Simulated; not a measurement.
In2S3 (alpha (ferroelectric) quintuple layer), computed twice by G0W0.

The cell holds 5 atoms: 3 S and 2 In. Its edges and angles: a = 3.928 Å, b = 3.928 Å, c = 36.000 Å, α = 90.0°, β = 90.0°, γ = 120.0°. Vacuum lies along c.

```xyz
5
Lattice="3.9283 0.0000 0.0000 -1.9641 3.4020 0.0000 0.0000 0.0000 36.0000" Properties=species:S:1:pos:R:3
S     0.0000    0.0000   21.1939
In    0.0000    2.2680   20.0488
S     0.0000    2.2680   17.6383
In    1.9641    1.1340   16.0112
S     0.0000    0.0000   14.8061
```

The structure was relaxed with PBE. The runs that relaxed it are not among those shown.

The first (start PBE, 3×3×1 mesh, 266 empty bands, screening to 39 eV, PAW set soft_1 files; 4 threads of Arm Neoverse V2, shared host) gave, on its mesh: starting gap 1.23 eV, G0W0 gap 2.03 eV, mean of 1 + 4πα/V (set by the cell height) 2.65, 33 s.

Q: The second changes mesh from 3×3×1 to 6×6×1. What does it give?

It gave: starting gap 1.16 eV, G0W0 gap 2.30 eV, mean of 1 + 4πα/V (set by the cell height) 2.10, 1.9 min. The G0W0 gap moves by +0.27 eV, −0.06 eV from the start and +0.33 eV from the correction. Σc changes by −0.31 eV at the valence top and +0.35 eV at the conduction bottom, and Σx − Vxc between them by −0.32 eV.

Limits: not at the basis limit; coarse mesh for a sheet; no spin-orbit coupling.

[Paths, hosts, dates, memory and timing lines, banners, echoed tables and standing remarks are left out of the program output.]

[Logs are printed without paths, hosts, clocks, repeated set-up lines and the standing remarks that a program may print on its own settings, such as how far it seeks lower states.]

[Runs of the session that timed out or met a known fault of the program may be left out.]

[Cells called generated may have been cut or substituted from an entry of the Crystallography Open Database or the Materials Project.]

[Hosts, paths, dates, database ids (printed as entryN), source tags and the programs' standing remarks are cut or masked in the printed files.]
